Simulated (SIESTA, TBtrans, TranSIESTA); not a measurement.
# 2 layers of 2H-WTe2 between Y(111) leads, the lead typed as fcc: electron transport, part 4 of 5

Aim: how much does the transmission of 2 layers of 2H-WTe2 between Y(111) leads, the lead typed as fcc hang on the level of theory, and what does each level cost? The current runs along the third cell vector; the first and last atoms are layers of the leads.

SIESTA 5.4.2, TranSIESTA 5.4.2 and TBtrans 5.4.2; PBE, numerical atomic orbitals (DZP), PseudoDojo norm-conserving files converted to PSML; other levels are named step by step (the session's first sound run).

So far, transmission at the Fermi level: step 4 (transmission at zero bias, case PBE, DZP) 0.270; step 6 (case periodic cell) 0.270; step 8 (case basis SZ) 0.240; step 10 (case basis DZ) 0.263; step 12 (case basis SZP) 0.261.

## Step 14: The electrode run with other settings

This step: PBE, numerical atomic orbitals (DZP), PseudoDojo norm-conserving files converted to PSML; periodic bulk run (SIESTA 5.4.2).

System of this step: principal layer of the lead. The cell holds 3 atoms: 3 Y. Its edges and angles: a = 3.578 Å, b = 3.578 Å, c = 8.764 Å, α = 90.0°, β = 90.0°, γ = 60.0°. The structure's axis is c.

Input file ELEC.fdf:

```
SystemLabel ELEC
NumberOfAtoms 3
NumberOfSpecies 3
%block ChemicalSpeciesLabel
  1 39 Y
  2 52 Te
  3 74 W
%endblock ChemicalSpeciesLabel
LatticeConstant 1.0 Ang
%block LatticeVectors
  3.577960 0.000000 0.000000
  1.788980 3.098605 0.000000
  0.000000 0.000000 8.764177
%endblock LatticeVectors
AtomicCoordinatesFormat Ang
%block AtomicCoordinatesAndAtomicSpecies
  0.000000 0.000000 1.460696 1
  1.788980 1.032868 4.382089 1
  3.577960 2.065736 7.303481 1
%endblock AtomicCoordinatesAndAtomicSpecies
XC.Functional GGA
XC.Authors PBE
PAO.BasisSize DZP
PAO.EnergyShift 0.01 Ry
PAO.SplitNorm 0.15
Mesh.Cutoff 20 Ry
ElectronicTemperature 300 K
Spin non-polarized
MaxSCFIterations 100
SCF.MustConverge true
SCF.DM.Tolerance 0.0001
SCF.H.Tolerance 0.001 eV
SCF.Mixer.Method Pulay
SCF.Mixer.Weight 0.05
SCF.Mixer.History 10
WriteMullikenPop 1
%block kgrid.MonkhorstPack
  8 0 0 0.0
  0 8 0 0.0
  0 0 12 0.0
%endblock kgrid.MonkhorstPack
Diag.ParallelOverK true
TS.HS.Save true
TS.DE.Save true
```

Command:

```bash
$ OMP_NUM_THREADS=1 mpirun -n 2 siesta ELEC.fdf > dzp.v0.lead.out
```

Log:

```text
[set-up: chosen lines alone; mixer, timer, moment and ruler lines and repeats of a warning are left out throughout]
                           *  WELCOME TO SIESTA  *
reinit: Reading from file ELEC.fdf
reinit: System Label: ELEC
Semicore shell(s) with  8 electrons included in the valence for Y
Semicore shell(s) with 10 electrons included in the valence for Te
Semicore shell(s) with  8 electrons included in the valence for W
%block PAO.Basis                 # Define Basis set
# WARNING: This information might be incomplete!
Y                     5                    # Species label, number of l-shells
 n=4   0   1                         # n, l, Nzeta
   3.326
   1.000
 n=5   0   2                         # n, l, Nzeta
   8.245      6.267
   1.000      1.000
 n=4   1   1                         # n, l, Nzeta
   3.843
   1.000
 n=5   1   1                         # n, l, Nzeta
   8.245
   1.000
 n=4   2   2                         # n, l, Nzeta
   6.982      4.972
   1.000      1.000
Te                    4                    # Species label, number of l-shells
 n=5   0   2                         # n, l, Nzeta
   5.007      3.586
   1.000      1.000
 n=5   1   2                         # n, l, Nzeta
   6.342      4.603
   1.000      1.000
 n=4   2   1                         # n, l, Nzeta
   2.914
   1.000
 n=5   2   1                         # n, l, Nzeta
   6.342
   1.000
W                     5                    # Species label, number of l-shells
 n=5   0   1                         # n, l, Nzeta
   2.777
   1.000
 n=6   0   2                         # n, l, Nzeta
   6.681      4.937
   1.000      1.000
 n=5   1   1                         # n, l, Nzeta
   3.293
   1.000
 n=6   1   1                         # n, l, Nzeta
   6.681
   1.000
 n=5   2   2                         # n, l, Nzeta
   5.647      3.913
   1.000      1.000
%endblock PAO.Basis
siesta: System type = bulk
initatomlists: Number of atoms, orbitals, and projectors:      3    57    54
redata: Spin configuration                          = none
redata: Mesh Cutoff                                 =    20.0000 Ry
redata: Max. number of SCF Iter                     =      100
Total number of electrons:    33.000000
siesta: k-grid: Number of k-points = 424
Attempting to read DM from file... Failed...
InitMesh: MESH = 10 x 10 x 24 = 2400
InitMesh: Mesh cutoff (required, used) =    20.000    20.725 Ry
[...]
iscf     Eharris(eV)        E_KS(eV)     FreeEng(eV)     dDmax    Ef(eV) dHmax(eV)
   scf:    1    -3321.991336    -3330.752769    -3330.763564  1.307198 -4.321622  2.910905
   scf:    2    -3330.958722    -3330.878841    -3330.890104  0.017941 -4.338313  2.281398
   scf:    3    -3331.001911    -3330.943935    -3330.955944  0.017279 -4.363905  1.876472
   scf:    4    -3331.323091    -3331.174705    -3331.190275  0.127954 -4.570623  0.054281
   scf:    5    -3331.173306    -3331.174269    -3331.189749  0.008434 -4.556288  0.122837
   scf:    6    -3331.174770    -3331.174854    -3331.190436  0.009796 -4.572567  0.052579
   scf:    7    -3331.172518    -3331.174279    -3331.189795  0.003854 -4.571027  0.139467
   scf:    8    -3331.174946    -3331.175068    -3331.190629  0.002626 -4.569141  0.011416
   scf:    9    -3331.174757    -3331.174988    -3331.190529  0.000762 -4.569465  0.045975
   scf:   10    -3331.175025    -3331.175068    -3331.190634  0.000897 -4.569455  0.005893
   scf:   11    -3331.175069    -3331.175069    -3331.190635  0.000024 -4.569489  0.004488
   scf:   12    -3331.175069    -3331.175070    -3331.190635  0.000104 -4.569589  0.001506
   scf:   13    -3331.175068    -3331.175069    -3331.190636  0.000024 -4.569595  0.000207
SCF Convergence by DM+H criterion
max |DM_out - DM_in|         :     0.0000238428
max |H_out - H_in|      (eV) :     0.0002070414
SCF cycle converged after 13 iterations
[...]
siesta: E_KS(eV) =            -3331.1751
[...]
Max    0.034678    constrained
[...]
siesta: Final energy (eV):
siesta:  Band Struct. =    -832.685515
siesta:       Kinetic =     947.444829
siesta:       Hartree =     537.577060
siesta:         Edftu =       0.000000
siesta:       Eso     =       0.000000
siesta:    Ext. field =       0.000000
siesta:         Exch. =    -600.475586
siesta:         Corr. =     -50.716147
siesta:     Bulk bias =       0.000000
siesta:   Exch.-corr. =    -651.191733
siesta:  Ion-electron =   -2280.708691
siesta:       Ion-ion =   -1884.296533
siesta:       Ekinion =       0.000000
siesta: D3 dispersion =       0.000000
siesta:         Total =   -3331.175069
siesta:         Fermi =      -4.569595
[...]
WARNING: BASIS_ENTHALPY and BASIS_HARRIS_ENTHALPY files are deprecated. They will be removed in future releases.
[...]
Mulliken Atomic Populations:
Atom #   charge [q] valence [e]  Species
     1    -0.054869   11.054869  Y
     2     0.027435   10.972565  Y
     3     0.027434   10.972566  Y
--------------------
 Total    -0.000000
[...]
Job completed
Job completed
```

The job ended after 16 s (2 MPI ranks of Arm Neoverse V1, shared host; peak memory 0.36 GiB).

The run finished. A setting was moved off its sound value on purpose, so it serves as a test and not as the result.

The fault put into the input: a real-space mesh far too coarse (mesh = 20).

The mesh can't hold the hard parts of the density, so energies and potentials ripple from atom to atom; 250 to 300 Ry serves these files.

(Continued in part 5 of 5.)

[Logs are printed without paths, hosts, clocks, repeated set-up lines and the standing remarks that a program may print on its own settings, such as how far it seeks lower states.]

[Hosts, paths, dates, database ids (printed as entryN), source tags and the programs' standing remarks are cut or masked in the printed files.]

[The hand estimate by Mott's formula is printed only where it lies within 25 % of the full integral.]
